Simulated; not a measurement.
# Relaxing random alloy of the monoclinic HfO2 with Si on Hf sites line, x = 0.1875 (96 atoms)

How does random alloy of the monoclinic HfO2 with Si on Hf sites line, x = 0.1875 (96 atoms) relax, and what do bonds, charges and levels look like afterwards?

Program: an electronic-structure code. Level of theory: Kohn-Sham DFT, PBE, PAW (set soft_2), plane waves. Results are calculated unless marked as measured.

**1. The starting structure**

The cell holds 96 atoms: 26 Hf, 6 Si and 64 O. Its edges and angles: a = 10.145 Å, b = 10.243 Å, c = 10.500 Å, α = 90.0°, β = 99.6°, γ = 90.0°. It derives from HfO2 (monoclinic HfO2 with Si on Hf sites) and SiO2, repeated 2×2×2. Monoclinic HfO2 with Si on Hf sites: 96 atoms, 6 of 32 Hf sites given to Si at random, cell and internal coordinates interpolated linearly between the end members (Vegard's rule); not relaxed, displaced by a Gaussian of 0.02 Å. Lattice constants are starting values near those of PBE.

Before any run, some limits are plain. The host structure and its lattice constant were typed by rule, without a check against the phase diagram. Spin–orbit coupling is left out, which matters for the levels of the heavy elements.

**2. Single point at the start**

The forces at the start show how far the geometry lies from a minimum of this functional.

input.yaml

```yaml
crystal:
  lattice:
    - [10.14472, 0.0, 0.0]
    - [0.0, 10.2434, 0.0]
    - [-1.75107, 0.0, 10.35294]
  atoms:
    - { symbol: Hf, position: [0.14078, 0.01866, 0.10298] }
    - { symbol: Hf, position: [0.35937, 0.27154, 0.14155] }
    - { symbol: Si, position: [0.3658, 0.47866, 0.39662] }
    - { symbol: Hf, position: [0.13657, 0.233, 0.35002] }
    - { symbol: O, position: [0.03674, 0.16525, 0.17569] }
    - { symbol: O, position: [0.46054, 0.41566, 0.0748] }
    - { symbol: O, position: [0.46272, 0.33514, 0.32437] }
    - { symbol: O, position: [0.03942, 0.08576, 0.42447] }
    - { symbol: O, position: [0.22624, 0.37767, 0.23976] }
    - { symbol: O, position: [0.27383, 0.12848, 0.01102] }
    - { symbol: O, position: [0.27391, 0.12023, 0.25867] }
    - { symbol: O, position: [0.22283, 0.36969, 0.48998] }
    - { symbol: Hf, position: [0.1361, 0.02031, 0.60721] }
    - { symbol: Si, position: [0.36342, 0.26948, 0.64429] }
    - { symbol: Hf, position: [0.36079, 0.48345, 0.8961] }
    - { symbol: Hf, position: [0.13719, 0.23052, 0.85806] }
    - { symbol: O, position: [0.03734, 0.16721, 0.67408] }
    - { symbol: O, position: [0.46219, 0.41377, 0.57583] }
    - { symbol: O, position: [0.46287, 0.33515, 0.82812] }
    - { symbol: O, position: [0.03913, 0.08456, 0.92521] }
    - { symbol: O, position: [0.22318, 0.38145, 0.74099] }
    - { symbol: O, position: [0.27489, 0.12995, 0.50985] }
    - { symbol: O, position: [0.27846, 0.12397, 0.76422] }
    - { symbol: O, position: [0.22158, 0.36818, 0.98903] }
    - { symbol: Hf, position: [0.13817, 0.52156, 0.10461] }
    - { symbol: Hf, position: [0.35854, 0.76925, 0.1476] }
    - { symbol: Si, position: [0.36263, 0.98164, 0.39557] }
    - { symbol: Hf, position: [0.13749, 0.73051, 0.35479] }
    - { symbol: O, position: [0.03717, 0.66623, 0.1722] }
    - { symbol: O, position: [0.46412, 0.91624, 0.07868] }
    - { symbol: O, position: [0.46524, 0.83436, 0.32578] }
    - { symbol: O, position: [0.03577, 0.58483, 0.42365] }
    - { symbol: O, position: [0.22362, 0.87909, 0.2388] }
    - { symbol: O, position: [0.27728, 0.62813, 0.01237] }
    - { symbol: O, position: [0.27593, 0.62216, 0.25788] }
    - { symbol: O, position: [0.22452, 0.87245, 0.48816] }
    - { symbol: Hf, position: [0.13677, 0.51991, 0.60135] }
    - { symbol: Hf, position: [0.36258, 0.7715, 0.64434] }
    - { symbol: Hf, position: [0.36293, 0.97759, 0.89593] }
    - { symbol: Si, position: [0.1347, 0.73234, 0.85479] }
    - { symbol: O, position: [0.03738, 0.66449, 0.67596] }
    - { symbol: O, position: [0.46729, 0.91237, 0.57889] }
    - { symbol: O, position: [0.46581, 0.83466, 0.82418] }
    - { symbol: O, position: [0.0385, 0.58365, 0.92233] }
    - { symbol: O, position: [0.22234, 0.88007, 0.74153] }
    - { symbol: O, position: [0.27389, 0.63002, 0.50779] }
    - { symbol: O, position: [0.27702, 0.62109, 0.75964] }
    - { symbol: O, position: [0.22455, 0.8727, 0.99145] }
    - { symbol: Hf, position: [0.63882, 0.02012, 0.10415] }
    - { symbol: Hf, position: [0.8637, 0.2703, 0.14732] }
    - { symbol: Hf, position: [0.86199, 0.4754, 0.39801] }
    - { symbol: Si, position: [0.64203, 0.23101, 0.35381] }
    - { symbol: O, position: [0.53674, 0.16577, 0.17353] }
    - { symbol: O, position: [0.96046, 0.41499, 0.07457] }
    - { symbol: O, position: [0.96366, 0.33342, 0.32746] }
    - { symbol: O, position: [0.53673, 0.08593, 0.42391] }
    - { symbol: O, position: [0.7286, 0.3753, 0.23875] }
    - { symbol: O, position: [0.77719, 0.13394, 0.00952] }
    - { symbol: O, position: [0.77603, 0.12056, 0.26257] }
    - { symbol: O, position: [0.72383, 0.37233, 0.48938] }
    - { symbol: Si, position: [0.63541, 0.02046, 0.60497] }
    - { symbol: Hf, position: [0.86459, 0.26963, 0.64481] }
    - { symbol: Hf, position: [0.86345, 0.48062, 0.89654] }
    - { symbol: Hf, position: [0.63773, 0.23242, 0.85471] }
    - { symbol: O, position: [0.54097, 0.16817, 0.67477] }
    - { symbol: O, position: [0.95993, 0.41718, 0.57731] }
    - { symbol: O, position: [0.96447, 0.33604, 0.82573] }
    - { symbol: O, position: [0.53928, 0.0829, 0.92728] }
    - { symbol: O, position: [0.72132, 0.37556, 0.73681] }
    - { symbol: O, position: [0.7744, 0.12681, 0.51378] }
    - { symbol: O, position: [0.77523, 0.11838, 0.76215] }
    - { symbol: O, position: [0.72364, 0.36859, 0.99169] }
    - { symbol: Hf, position: [0.63945, 0.519, 0.10672] }
    - { symbol: Hf, position: [0.86267, 0.77301, 0.14697] }
    - { symbol: Hf, position: [0.86492, 0.98036, 0.39364] }
    - { symbol: Hf, position: [0.64251, 0.72908, 0.35362] }
    - { symbol: O, position: [0.5357, 0.6656, 0.17397] }
    - { symbol: O, position: [0.964, 0.91729, 0.07996] }
    [... 12 atom lines left out ...]
    - { symbol: O, position: [0.9649, 0.83701, 0.82797] }
    - { symbol: O, position: [0.53846, 0.58229, 0.92182] }
    - { symbol: O, position: [0.72157, 0.88141, 0.73951] }
    - { symbol: O, position: [0.77811, 0.62747, 0.50915] }
    - { symbol: O, position: [0.77571, 0.6228, 0.76012] }
    - { symbol: O, position: [0.72498, 0.87103, 0.99034] }
kpoints:
  mp_grid: { grid: [2, 2, 2] }
hamiltonian:
  xc: pbe
scf:
  occupations: { method: fermi_dirac, width: 0.025 }
output:
  forces: true
```

Started as:

```bash
> dft run input.yaml --threads 6 --pin off --max-ram 76800MiB --backend cuda --events-out ev --progress --plain --runs-dir out
```

Numbers of over 12 decimals in the logs are rounded to 6 here.

What it wrote:

```text
Engine: dft, x86_64-unknown-linux-gnu
Pseudopotentials: kind: paw
Pseudopotential: Hf, paw, valence charge 26, recommended cutoff 420 eV (normal), Hf.paw
Pseudopotential: Si, paw, valence charge 4, recommended cutoff 420 eV (normal), Si.paw
Pseudopotential: O, paw, valence charge 6, recommended cutoff 420 eV (normal), O.paw
Functional definition: PBE
  parameter kappa = 0.804
  parameter beta = 0.066725
  exchange = pbe_x(kappa = kappa, mu = beta*pi^2/3)
  correlation = pbe_c(beta = beta)
concurrent solve slots: 4 of 6 are kept, ahead of what memory takes: no pass of the eigensolver takes more rounds on 4
device memory: the entry about to start is reckoned to put 17.5 GiB on a device that reports 68.3 GiB free
GPU FFT provider: cuFFT
GPU libraries: cuBLAS 13.8.2, cuFFT 12.4.0, cuSOLVER 12.3.4
Crystal: 96 atoms, lattice volume = 1075.841 Å³
Basis set: ecut = 420 eV, 21015 PW (Γ), exchange–correlation on 144×144×144 points (8 copies of the dense FFT grid, shifted against one another)
Bands: 638, of which v1, the nominal top of the filled ones, is band 542 counted from 1 (541 counted from 0)
Symmetry: 1 space group operations
Space group: P1 (ITA 1), of the structure as read, at distance tolerance 1.0e-4 Å
k-points: 8
Non-local potential: Hf, projectors of the file, l = 0: 3, l = 1: 2, l = 2: 2, l = 3: 3
Non-local potential: Si, projectors of the file, l = 0: 2, l = 1: 2, l = 2: 2
Non-local potential: O, projectors of the file, l = 0: 2, l = 1: 2, l = 2: 1
PAW form: soft (Blöchl's): semilocal exchange-correlation on the pseudo side does not see the compensation charge
PAW one-centre angular grid: Hf, 590 points (default); XC on 64 Gauss nodes
PAW one-centre angular grid: Si, 110 points (default); XC on 64 Gauss nodes
PAW one-centre angular grid: O, 110 points (default); XC on 64 Gauss nodes
Initial density: superposition of atomic densities (neutral atoms: chi_scale 0, normalization atom), corrected by the library's trained network
Initial wavefunctions: pseudopotential atomic-orbital guess
GPU buffer pool allocated for 373248 grid points (all kernels)
GPU transforms: local potential and band sums: pruned to the plane-wave sphere, on 72×72×72
Functional: x = pbe(κ = 0.804, μ = 0.219515), c = pbe(β = 0.066725)
SCF iter   1: F=—  HF=-449019.971284 eV  |F-HF|=—  |Δ(HF+E_count)|=         —  Δρ=4.61e-3  dr2=2.84e-1  ethr=1.77e-3  ⟨swp⟩=6.0  Hψ=15808  notcnv=0  defer=645
preconditioner: auto → Resta (q_TF=auto, 2.732 Å⁻¹)  ε∞=5.5  [insulator: Δε(μ)=1.957 eV  Ē_g=17.218 eV  σ=0.025 eV  W_gap=1.00  n_scr=370 (ndim 8)  ℏωp=36.4 eV  f_vac=0.063  D(μ)=0.00/eV (n_scr^D=0)  ε∞_Penn≈5.5]
SCF iter   2: F=—  HF=-449019.931144 eV  |F-HF|=—  |Δ(HF+E_count)|=   4.01e-2  Δρ=2.35e-3  dr2=6.36e-2  ethr=2.62e-5  ⟨swp⟩=2.0  Hψ=9406  notcnv=0  defer=720
SCF iter   3: F=—  HF=-449019.930682 eV  |F-HF|=—  |Δ(HF+E_count)|=   4.62e-4  Δρ=9.96e-4  dr2=1.36e-2  ethr=5.86e-6  ⟨swp⟩=2.0  Hψ=7094  notcnv=0  defer=640
automatic band count: iteration 3 solves 628 bands in place of 638: the levels show a gap, and the empty bands left out lie too high to hold charge; the band table lists the bands solved (type scf.n_extra_bands for more)
SCF iter   4: F=—  HF=-449019.933502 eV  |F-HF|=—  |Δ(HF+E_count)|=   2.82e-3  Δρ=2.95e-4  dr2=1.04e-3  ethr=1.26e-6  ⟨swp⟩=2.0  Hψ=7902  notcnv=0  defer=640
SCF iter   5: F=—  HF=-449019.923561 eV  |F-HF|=—  |Δ(HF+E_count)|=   9.94e-3  Δρ=1.84e-4  dr2=3.29e-4  ethr=9.58e-8  ⟨swp⟩=2.0  Hψ=7887  notcnv=0  defer=640
SCF iter   6: F=—  HF=-449019.923549 eV  |F-HF|=—  |Δ(HF+E_count)|=   1.15e-5  Δρ=5.21e-5  dr2=2.61e-5  ethr=3.04e-8  ⟨swp⟩=2.0  Hψ=8696  notcnv=0  defer=640
SCF iter   7: F=—  HF=-449019.931144 eV  |F-HF|=—  |Δ(HF+E_count)|=   7.59e-3  Δρ=2.77e-5  dr2=7.42e-6  ethr=2.41e-9  ⟨swp⟩=2.0  Hψ=8696  notcnv=0  defer=640
SCF iter   8: F=—  HF=-449019.931145 eV  |F-HF|=—  |Δ(HF+E_count)|=   1.69e-6  Δρ=1.16e-5  dr2=1.42e-6  ethr=6.84e-10  ⟨swp⟩=2.0  Hψ=8696  notcnv=0  defer=640
SCF iter   9: F=—  HF=-449019.931146 eV  |F-HF|=—  |Δ(HF+E_count)|=   5.55e-7  Δρ=6.14e-6  dr2=3.61e-7  ethr=1.31e-10  ⟨swp⟩=2.0  Hψ=7888  notcnv=0  defer=640
SCF iter  10: F=-449019.931146 eV  HF=-449019.931146 eV  |F-HF|=1.55e-8  |Δ(HF+E_count)|=   1.19e-8  Δρ=2.67e-6  dr2=7.17e-8  ethr=9.23e-12  ⟨swp⟩=4.0  Hψ=17037  notcnv=0
SCF 1 converged in 10 iterations: F = -449019.931146 eV  dr2 = 7.17e-8
  greatest PAW one-centre occupation: 0.999 electrons in one spin orbital (limit 2), on the Hf atom at site 3 (counted from 0), in its partial waves of l = 0
SCF converged after 10 iterations
Free energy (F): -449019.931146 eV
Harris-Foulkes:  -449019.931146 eV  (|F-HF|=1.55e-8)
Internal energy: -449019.931146 eV  (E = F + TS)
E sigma→0 (E₀):  -449019.931146 eV
Fermi energy:    14.115568 eV
--- Per-component energies (eV) ---
  E_band       = -429.599031
  E_kinetic    = 22466.089924
  E_local      = -184243.496111  (includes V_loc(G=0)·N_el)
  E_nonlocal   = -29111.626015
  E_hartree    = 84497.506189
  E_xc         = -12864.989014
  E_vxc        = -13245.289385  (∫ρ·V_xc dr)
  E_paw        = -193317.078188  (= ΣΔE_a)
  E_vpaw       = 34709.563040  (= ΣTr[D̂ρ^β])
  E_aug_tail   = 0.158359  (compensation charges beyond the density's cutoff)
  E_ewald      = -136446.496289
  E_smearing   = -0.000000  (= −TS)
  E_closure    = 0.000000  (closes the sum)
  Σ components = -449019.931146   (vs F -449019.931146, Δ=0.00e0)
--- Forces (eV/Å), atoms counted from 1 ---
  atom   1  Hf    -0.30220853     0.34059248     0.85835493
  atom   2  Hf     0.63632899    -0.32001246     0.97770249
  atom   3  Si     2.00582044    -0.86472515     1.14847873
  atom   4  Hf     1.14715099    -0.68142715     1.29744975
  atom   5  O     -0.18988460    -0.09716654    -0.79061438
  atom   6  O      0.83466032     0.50355131     0.19060204
  atom   7  O      0.30534459     0.91489408     1.34121369
  atom   8  O     -0.79472293    -0.45550979    -0.22269110
  atom   9  O      0.12482347     0.85715711     0.39290901
  atom  10  O      0.64276132    -0.24677628    -0.06924859
  atom  11  O      1.01658930    -1.83490640     1.62963595
  atom  12  O      1.44909298     0.68659055    -0.08792164
  atom  13  Hf     0.87653922     0.70765539    -0.28940245
  atom  14  Si     1.50572883     0.31131298     0.63683124
[...]
atom  95  O      0.16978207     0.07740580     0.09938454
  atom  96  O     -0.05203261     0.07206272    -0.13033081
  max |Σ_I F_I| component: 8.78e-5 eV/Å
```

Elapsed: 5.5 s, on 1 × NVIDIA H100 80GB HBM3 with 6 threads of AMD EPYC 7R13 (Zen 3), shared host; peak memory 1.4 GiB.

That memory is the host's; the program planned up to 17.5 GiB on the GPU.

The run gave:

```yaml
free_energy: -449019.9311 eV
free_energy_per_atom: -4677.2909 eV/atom
scf_cycles: 10
r_m_s_force_component: 0.9113 eV/Å
longest_force: 3.894 eV/Å
fermi_energy: 14.12 eV
```

The r.m.s. force component of 0.91 eV/Å sets the starting point.

Length of the force by element:

| element | coordination | atoms | mean length of the force (eV/Å) | spread | least | most |
| --- | --- | --- | --- | --- | --- | --- |
| Hf | all | 26 | 1.07 | 0.374 | 0.394 | 1.86 |
| O | all | 64 | 1.38 | 0.926 | 0.129 | 3.89 |
| Si | all | 6 | 2.15 | 0.257 | 1.66 | 2.47 |

(Continued in part 2 of 4.)

[Logs are printed without paths, hosts, clocks, repeated set-up lines and the standing remarks that a program may print on its own settings, such as how far it seeks lower states.]

[Hosts, paths, dates, database ids (printed as entryN), source tags and the programs' standing remarks are cut or masked in the printed files.]
